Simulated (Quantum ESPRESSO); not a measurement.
# CaMn2Bi2: parallel and opposed starts, part 2 of 3

Wanted: the moments of CaMn2Bi2 and the energy of each order that was tried.

Quantum ESPRESSO 7.5; PBE; plane waves with GBRV 1.5 PBE potentials, no spin-orbit coupling.

So far, absolute magnetization (μB): step 2 (start 1: ferro ++) 9.33.

**3. Run 2 (antiferro q=(0,1/2,0) +−−+)**

This order needs a doubled cell of 10 atoms. The wavevector q is in fractions of the reciprocal vectors of the crystal's primitive cell, as the cells of these inputs are built from it; moments change sign between cells as cos(2π q·R).

File pw.in:

```
&CONTROL
  calculation = 'scf'
  prefix = 'pwscf'
  outdir = './tmp'
  pseudo_dir = './pseudo'
  disk_io = 'nowf'
/
&SYSTEM
  ibrav = 0
  celldm(1) = 8
  nat = 10
  ntyp = 4
  ecutwfc = 40
  ecutrho = 280
  nbnd = 86
  occupations = 'smearing'
  smearing = 'fd'
  degauss = 0.00367493
  nspin = 2
  starting_magnetization(1) = 0
  starting_magnetization(2) = 0.2333
  starting_magnetization(3) = -0.2333
  starting_magnetization(4) = 0
/
&ELECTRONS
  conv_thr = 2d-08
  electron_maxstep = 150
  mixing_beta = 0.3
/
ATOMIC_SPECIES
Ca     40.0780 ca_pbe_v1.uspp.F.UPF
Mn1    54.9380 mn_pbe_v1.5.uspp.F.UPF
Mn2    54.9380 mn_pbe_v1.5.uspp.F.UPF
Bi    208.9804 bi_pbe_v1.uspp.F.UPF
CELL_PARAMETERS alat
   1.0928243312400    0.0000000000000    0.0000000000000
  -1.0928243312636    1.8928272654935    0.0000000000000
   0.0000000000000    0.0000000000000    1.8256625192748
ATOMIC_POSITIONS crystal
Ca      0.0000000000    0.0000000000    0.0000000000
Ca      0.0000000000    0.5000000000    0.0000000000
Mn1     0.6666666700    0.1666666650    0.6207350000
Mn2     0.6666666700    0.6666666650    0.6207350000
Mn2     0.3333333300    0.3333333350    0.3792650000
Mn1     0.3333333300    0.8333333350    0.3792650000
Bi      0.6666666700    0.1666666650    0.2488090000
Bi      0.6666666700    0.6666666650    0.2488090000
Bi      0.3333333300    0.3333333350    0.7511910000
Bi      0.3333333300    0.8333333350    0.7511910000
K_POINTS automatic
8 4 4 0 0 0
```

Command:

```sh
OMP_NUM_THREADS=1 mpirun -n 4 pw.x -nk 4 -in pw.in > pw.out
```

The log of the run:

```text
[banner, memory and clock lines left out]
Program PWSCF v.7.5 starts

     Message from routine setup:
     using ibrav=0 with symmetry is DISCOURAGED, use correct ibrav instead

     bravais-lattice index     =            0
     lattice parameter (alat)  =       8.0000  a.u.
     unit-cell volume          =    1933.5339 (a.u.)^3
     number of atoms/cell      =           10
     number of atomic types    =            4
     number of electrons       =       140.00
     number of Kohn-Sham states=           86
     kinetic-energy cutoff     =      40.0000  Ry
     charge density cutoff     =     280.0000  Ry
     scf convergence threshold =      2.0E-08
     mixing beta               =       0.3000
     number of iterations used =            8  plain     mixing
     Exchange-correlation= SLA  PW   PBE  PBE
                           (   1   4   3   4   0   0   0)

     celldm(1)=   8.000000  celldm(2)=   0.000000  celldm(3)=   0.000000
     celldm(4)=   0.000000  celldm(5)=   0.000000  celldm(6)=   0.000000

     crystal axes: (cart. coord. in units of alat)
               a(1) = (   1.092824   0.000000   0.000000 )
               a(2) = (  -1.092824   1.892827   0.000000 )
               a(3) = (   0.000000   0.000000   1.825663 )

     reciprocal axes: (cart. coord. in units 2 pi/alat)
               b(1) = (  0.915060  0.528310 -0.000000 )
               b(2) = (  0.000000  0.528310  0.000000 )
               b(3) = (  0.000000 -0.000000  0.547746 )

     PseudoPot. # 1 for Ca read from file:
     ca_pbe_v1.uspp.F.UPF
     Pseudo is Ultrasoft + core correction, Zval = 10.0

     PseudoPot. # 2 for Mn read from file:
     mn_pbe_v1.5.uspp.F.UPF
     Pseudo is Ultrasoft + core correction, Zval = 15.0

     PseudoPot. # 3 for Mn read from file:
     mn_pbe_v1.5.uspp.F.UPF
     Pseudo is Ultrasoft + core correction, Zval = 15.0

     PseudoPot. # 4 for Bi read from file:
     bi_pbe_v1.uspp.F.UPF
     Pseudo is Ultrasoft + core correction, Zval = 15.0

     atomic species   valence    mass     pseudopotential
     Ca               10.00    40.07800     Ca( 1.00)
     Mn1              15.00    54.93800     Mn( 1.00)
     Mn2              15.00    54.93800     Mn( 1.00)
     Bi               15.00   208.98040     Bi( 1.00)

     Starting magnetic structure
     atomic species   magnetization
     Ca              0.000
     Mn1             0.233
     Mn2            -0.233
     Bi              0.000

      4 Sym. Ops., with inversion, found

   Cartesian axes

     site n.     atom                  positions (alat units)
         1        Ca     tau(   1) = (   0.0000000   0.0000000   0.0000000  )
         2        Ca     tau(   2) = (  -0.5464122   0.9464136   0.0000000  )
         3        Mn1    tau(   3) = (   0.5464122   0.3154712   1.1332526  )
         4        Mn2    tau(   4) = (   0.0000000   1.2618848   1.1332526  )
         5        Mn2    tau(   5) = (  -0.0000000   0.6309424   0.6924099  )
         6        Mn1    tau(   6) = (  -0.5464122   1.5773561   0.6924099  )
         7        Bi     tau(   7) = (   0.5464122   0.3154712   0.4542413  )
         8        Bi     tau(   8) = (   0.0000000   1.2618848   0.4542413  )
         9        Bi     tau(   9) = (  -0.0000000   0.6309424   1.3714213  )
        10        Bi     tau(  10) = (  -0.5464122   1.5773561   1.3714213  )

     number of k points=    46  Fermi-Dirac smearing, width (Ry)=  0.0037
                       cart. coord. in units 2pi/alat
        k(    1) = (   0.0000000   0.0000000   0.0000000), wk =   0.0078125
        k(    2) = (   0.0000000   0.0000000   0.1369366), wk =   0.0156250
        k(    3) = (   0.0000000   0.0000000  -0.2738732), wk =   0.0078125
        k(    4) = (   0.0000000   0.1320776   0.0000000), wk =   0.0156250
        k(    5) = (   0.0000000   0.1320776   0.1369366), wk =   0.0156250
        [... 41 further k-points ...]

     Dense  grid:   152987 G-vectors     FFT dimensions: (  48,  96,  80)

     Smooth grid:    66109 G-vectors     FFT dimensions: (  36,  72,  60)

     Check: negative core charge=   -0.000022
     Generating pointlists ...
     new r_m :   0.3207 (alat units)  2.5656 (a.u.) for type    1
     new r_m :   0.2782 (alat units)  2.2255 (a.u.) for type    2
     new r_m :   0.2782 (alat units)  2.2255 (a.u.) for type    3
     new r_m :   0.2782 (alat units)  2.2255 (a.u.) for type    4

     Initial potential from superposition of free atoms

     starting charge     133.9886, renormalised to     140.0000

     negative rho (up, down):  8.810E-02 8.810E-02
     Starting wfcs are  108 randomized atomic wfcs

     Self-consistent Calculation

     iteration #  1     ecut=    40.00 Ry     beta= 0.30
     Davidson diagonalization with overlap
     ethr =  1.00E-02,  avg # of iterations =  3.1

     negative rho (up, down):  8.791E-02 8.791E-02

     total energy              =   -1727.56261252 Ry
     estimated scf accuracy    <      24.31002605 Ry

     total magnetization       =    -0.00 Bohr mag/cell
     absolute magnetization    =    10.81 Bohr mag/cell

     iteration #  2     ecut=    40.00 Ry     beta= 0.30
     Davidson diagonalization with overlap
     ethr =  1.00E-02,  avg # of iterations =  5.0

     negative rho (up, down):  8.638E-02 8.639E-02

     total energy              =   -1729.72375104 Ry
     estimated scf accuracy    <      80.13114589 Ry

     total magnetization       =    -0.00 Bohr mag/cell
     absolute magnetization    =     1.68 Bohr mag/cell

     [... further iterations left out ...]

     iteration # 17     ecut=    40.00 Ry     beta= 0.30
     Davidson diagonalization with overlap
     ethr =  1.07E-10,  avg # of iterations =  4.3

     negative rho (up, down):  9.167E-02 9.167E-02

     total energy              =   -1735.82230238 Ry
     estimated scf accuracy    <       0.00000004 Ry

     total magnetization       =    -0.00 Bohr mag/cell
     absolute magnetization    =    17.89 Bohr mag/cell

     iteration # 18     ecut=    40.00 Ry     beta= 0.30
     Davidson diagonalization with overlap
     ethr =  2.64E-11,  avg # of iterations =  3.7

     negative rho (up, down):  9.167E-02 9.167E-02

     Magnetic moment per site  (integrated on atomic sphere of radius R)
     atom   1 (R=0.321)  charge=  8.5554  magn=  0.0018
     atom   2 (R=0.321)  charge=  8.5554  magn= -0.0018
     atom   3 (R=0.278)  charge= 13.6062  magn=  4.1083
     atom   4 (R=0.278)  charge= 13.6062  magn= -4.1083
     atom   5 (R=0.278)  charge= 13.6062  magn= -4.1083
     atom   6 (R=0.278)  charge= 13.6062  magn=  4.1083
     atom   7 (R=0.278)  charge= 12.4183  magn=  0.0009
     atom   8 (R=0.278)  charge= 12.4183  magn= -0.0009
     atom   9 (R=0.278)  charge= 12.4183  magn= -0.0009
     atom  10 (R=0.278)  charge= 12.4183  magn=  0.0009

     End of self-consistent calculation

     [... lines left out ...]
     the Fermi energy is     9.1709 ev

!    total energy              =   -1735.82230240 Ry
     estimated scf accuracy    <          2.9E-09 Ry
     smearing contrib. (-TS)   =      -0.00005045 Ry
     internal energy E=F+TS    =   -1735.82225194 Ry

     The total energy is F=E-TS. E is the sum of the following terms:
     one-electron contribution =    -940.19293503 Ry
     hartree contribution      =     523.61103119 Ry
     xc contribution           =    -389.09746599 Ry
     ewald contribution        =    -930.14288211 Ry

     total magnetization       =     0.00 Bohr mag/cell
     absolute magnetization    =    17.89 Bohr mag/cell

     convergence has been achieved in  18 iterations
```

The job ended after 8.6 min (4 MPI ranks of Intel Xeon Platinum 8488C (Sapphire Rapids), shared host; peak memory 2.2 GiB).

Spin moment in the atom's sphere by atom:

```
atom  spin moment in the atom's sphere (μB)
 Ca1                                   0.00
 Ca2                                   0.00
 Mn3                                   4.11
 Mn4                                  -4.11
 Mn5                                  -4.11
 Mn6                                   4.11
 Bi7                                   0.00
 Bi8                                   0.00
 Bi9                                   0.00
Bi10                                   0.00
```

Numbers from this step:

* smearing term TS: 6.86e-4 eV
* magnetization: 0 μB
* absolute magnetization: 17.89 μB
* final state: antiferromagnetic

Spin density in the bc plane at fractional x = 0.333, with atoms of Mn and Bi within 0.2 Å of it.

Ten even steps from '_' (-5.4 e/Å³) to '@' (5.4 e/Å³), each cell a mean:
```
======++++++++++++++++++++++++++====================
==========++++++++++++++++++++++++++================
==========++++++++++++++++++++++++++================
==++++======++++++++==++++++====++++++========++====
++++++++========++++++++++========++++++++==========
++++++++++========++++++++==========++++++++========
++++++++++====++++++++++++==========++++============
++++++++++++==++++++++++++============++============
++++++++++++====++++++++==============++++========++
++++++++++==========================++++++++++++++++
++++++++==========================++++++++++++++++++
++++++==========::--============++++++++++##**++++++
++============--____--======++++++++++++**@@@@**++++
++============--....--======++++++++++++**%%%%**++++
====++++==================++++====++++++++++++++++++
==++++++++================++========++++++++++++++++
==++++++++++==============++==========++++++++++++++
==++++++++++============++++==========++++++++++++==
==++++++++++++==========++++============++++++++++==
====++++++++++++====++++++++++============++++======
====++++++++++++++++++++++++++======================
```
Columns run along b (9.3 Å), rows up along c (7.7 Å). Atoms in or near the plane, at fractional coordinates: Mn at (0.33, 0.38), Mn at (0.83, 0.38), Bi at (0.33, 0.75), Bi at (0.83, 0.75).

Valence density in the bc plane at fractional x = 0.333, with atoms of Mn and Bi within 0.2 Å of it. It is the smooth field of the valence electrons, not physical close to the nuclei.

Ten steps, logarithmic in the rise over the least value, from '_' (0 e/Å³) to '@' (15 e/Å³), each cell a mean:
```
____________________________________________________
____________....::::....______________....::::....__
__________..::--====--::..__________..::--====--::..
________....--**####++--..________....--**####++--..
..______..::==##****##==::..______..::==##****##==::
..______..::==##**####==::..______..::==##**####==::
..______..::--++####++--....______..::--++####++--..
________....::--====--::..________....::--====--::..
__________....::::::....____________....::::::....__
____________............______________............__
____________..::----::..______________..::----::..__
__________..::**%%%%++::____________..::**%%%%++::__
__________..--%%@@@@##--..__________..--%%@@@@##--..
............--##@@@@##--..............--##@@@@##--..
............::==****==................::==****==....
................::::......................::::......
..........________________..........________________
........__________________........__________________
____..________________________..____________________
____________________________________________________
____________________________________________________
```
Columns run along b (9.3 Å), rows up along c (7.7 Å). Atoms in or near the plane, at fractional coordinates: Mn at (0.33, 0.38), Mn at (0.83, 0.38), Bi at (0.33, 0.75), Bi at (0.83, 0.75).

**4. Run 3 (antiferro q=(0,0,1/2) +−−+)**

This order needs a doubled cell of 10 atoms.

File pw.in:

```
&CONTROL
  calculation = 'scf'
  prefix = 'pwscf'
  outdir = './tmp'
  pseudo_dir = './pseudo'
  disk_io = 'nowf'
/
&SYSTEM
  ibrav = 0
  celldm(1) = 8
  nat = 10
  ntyp = 4
  ecutwfc = 40
  ecutrho = 280
  nbnd = 86
  occupations = 'smearing'
  smearing = 'fd'
  degauss = 0.00367493
  nspin = 2
  starting_magnetization(1) = 0
  starting_magnetization(2) = 0.2333
  starting_magnetization(3) = -0.2333
  starting_magnetization(4) = 0
/
&ELECTRONS
  conv_thr = 2d-08
  electron_maxstep = 150
  mixing_beta = 0.3
/
ATOMIC_SPECIES
Ca     40.0780 ca_pbe_v1.uspp.F.UPF
Mn1    54.9380 mn_pbe_v1.5.uspp.F.UPF
Mn2    54.9380 mn_pbe_v1.5.uspp.F.UPF
Bi    208.9804 bi_pbe_v1.uspp.F.UPF
CELL_PARAMETERS alat
   1.0928243312400    0.0000000000000    0.0000000000000
  -0.5464121656318    0.9464136327467    0.0000000000000
   0.0000000000000    0.0000000000000    3.6513250385497
ATOMIC_POSITIONS crystal
Ca      0.0000000000    0.0000000000    0.0000000000
Ca      0.0000000000    0.0000000000    0.5000000000
Mn1     0.6666666700    0.3333333300    0.3103675000
Mn2     0.6666666700    0.3333333300    0.8103675000
Mn2     0.3333333300    0.6666666700    0.1896325000
Mn1     0.3333333300    0.6666666700    0.6896325000
Bi      0.6666666700    0.3333333300    0.1244045000
Bi      0.6666666700    0.3333333300    0.6244045000
Bi      0.3333333300    0.6666666700    0.3755955000
Bi      0.3333333300    0.6666666700    0.8755955000
K_POINTS automatic
8 8 2 0 0 0
```

The log of the run:

```text
     [... lines left out ...]
Program PWSCF v.7.5 starts
     [... lines left out ...]
     number of atoms/cell      =           10
     [... lines left out ...]
     number of electrons       =       140.00
     number of Kohn-Sham states=           86
     kinetic-energy cutoff     =      40.0000  Ry
     charge density cutoff     =     280.0000  Ry
     scf convergence threshold =      2.0E-08
     [... lines left out ...]
     12 Sym. Ops., with inversion, found
     [... lines left out ...]
     number of k points=    20  Fermi-Dirac smearing, width (Ry)=  0.0037
     [... lines left out ...]
     iteration # 18     ecut=    40.00 Ry     beta= 0.30
     [... lines left out ...]
     Magnetic moment per site  (integrated on atomic sphere of radius R)
     atom   1 (R=0.321)  charge=  8.5562  magn= -0.0152
     atom   2 (R=0.321)  charge=  8.5562  magn=  0.0153
     atom   3 (R=0.278)  charge= 13.6040  magn=  4.1321
     atom   4 (R=0.278)  charge= 13.6040  magn= -4.1321
     atom   5 (R=0.278)  charge= 13.6040  magn= -4.1321
     atom   6 (R=0.278)  charge= 13.6040  magn=  4.1321
     atom   7 (R=0.278)  charge= 12.4173  magn= -0.0009
     atom   8 (R=0.278)  charge= 12.4173  magn=  0.0009
     atom   9 (R=0.278)  charge= 12.4173  magn=  0.0009
     atom  10 (R=0.278)  charge= 12.4173  magn= -0.0009
     [... lines left out ...]
     the Fermi energy is     9.4058 ev
!    total energy              =   -1735.82789898 Ry
     estimated scf accuracy    <          4.5E-09 Ry
     smearing contrib. (-TS)   =      -0.00113583 Ry
     [... lines left out ...]
     total magnetization       =     0.00 Bohr mag/cell
     absolute magnetization    =    18.20 Bohr mag/cell
     convergence has been achieved in  18 iterations
```

Elapsed: 4 min, on 4 MPI ranks; peak memory 1.6 GiB; 16 min of CPU time.

Spin moment in the atom's sphere by atom:

```
atom  spin moment in the atom's sphere (μB)
 Ca1                                  -0.02
 Ca2                                   0.02
 Mn3                                   4.13
 Mn4                                  -4.13
 Mn5                                  -4.13
 Mn6                                   4.13
 Bi7                                   0.00
 Bi8                                   0.00
 Bi9                                   0.00
Bi10                                   0.00
```

Numbers from this step:

- smearing term TS: 0.01545 eV
- magnetization: 0 μB
- absolute magnetization: 18.20 μB
- final state: antiferromagnetic

**5. Start 4: antiferro q=(0,0,1/2) +−+−**

This order needs a doubled cell of 10 atoms.

Changes to pw.in since step 4:

```diff
@@ -43,4 +43,4 @@
 Mn2     0.6666666700    0.3333333300    0.8103675000
-Mn2     0.3333333300    0.6666666700    0.1896325000
-Mn1     0.3333333300    0.6666666700    0.6896325000
+Mn1     0.3333333300    0.6666666700    0.1896325000
+Mn2     0.3333333300    0.6666666700    0.6896325000
 Bi      0.6666666700    0.3333333300    0.1244045000
```

The log of the run:

```text
     [... lines left out ...]
Program PWSCF v.7.5 starts
     [... lines left out ...]
     number of atoms/cell      =           10
     [... lines left out ...]
     number of electrons       =       140.00
     number of Kohn-Sham states=           86
     kinetic-energy cutoff     =      40.0000  Ry
     charge density cutoff     =     280.0000  Ry
     scf convergence threshold =      2.0E-08
     [... lines left out ...]
     12 Sym. Ops., with inversion, found ( 6 have fractional translation)
     [... lines left out ...]
     number of k points=    20  Fermi-Dirac smearing, width (Ry)=  0.0037
     [... lines left out ...]
     iteration # 21     ecut=    40.00 Ry     beta= 0.30
     [... lines left out ...]
     Magnetic moment per site  (integrated on atomic sphere of radius R)
     atom   1 (R=0.321)  charge=  8.5610  magn=  0.0000
     atom   2 (R=0.321)  charge=  8.5610  magn=  0.0000
     atom   3 (R=0.278)  charge= 13.6001  magn=  4.1847
     atom   4 (R=0.278)  charge= 13.6001  magn= -4.1847
     atom   5 (R=0.278)  charge= 13.6001  magn=  4.1847
     atom   6 (R=0.278)  charge= 13.6001  magn= -4.1847
     atom   7 (R=0.278)  charge= 12.4141  magn= -0.0155
     atom   8 (R=0.278)  charge= 12.4141  magn=  0.0155
     atom   9 (R=0.278)  charge= 12.4141  magn= -0.0155
     atom  10 (R=0.278)  charge= 12.4141  magn=  0.0155
     [... lines left out ...]
     the Fermi energy is     9.2751 ev
!    total energy              =   -1735.76239482 Ry
     estimated scf accuracy    <          4.6E-09 Ry
     smearing contrib. (-TS)   =      -0.00467308 Ry
     [... lines left out ...]
     total magnetization       =    -0.00 Bohr mag/cell
     absolute magnetization    =    18.37 Bohr mag/cell
     convergence has been achieved in  21 iterations
```

Run time: 4.5 min. Hardware: 4 MPI ranks; peak memory 1.6 GiB.

Read from the output:

```
smearing term TS       : 0.06358 eV
magnetization          : 0 μB
absolute magnetization : 18.37 μB
final state            : antiferromagnetic
largest moment         : 4.185 μB
```

[end of part 2 of 3]

[Logs and program files are shortened in this print: banners, set-up blocks, solver, clock and traceback lines can be left out without a mark of their own.]

[Logs are printed without paths, hosts, clocks, repeated set-up lines and the standing remarks that a program may print on its own settings, such as how far it seeks lower states.]

[Hosts, paths, dates, database ids (printed as entryN), source tags and the programs' standing remarks are cut or masked in the printed files.]

[Where a cell is said to come from a database of computed structures, the database is the Materials Project.]
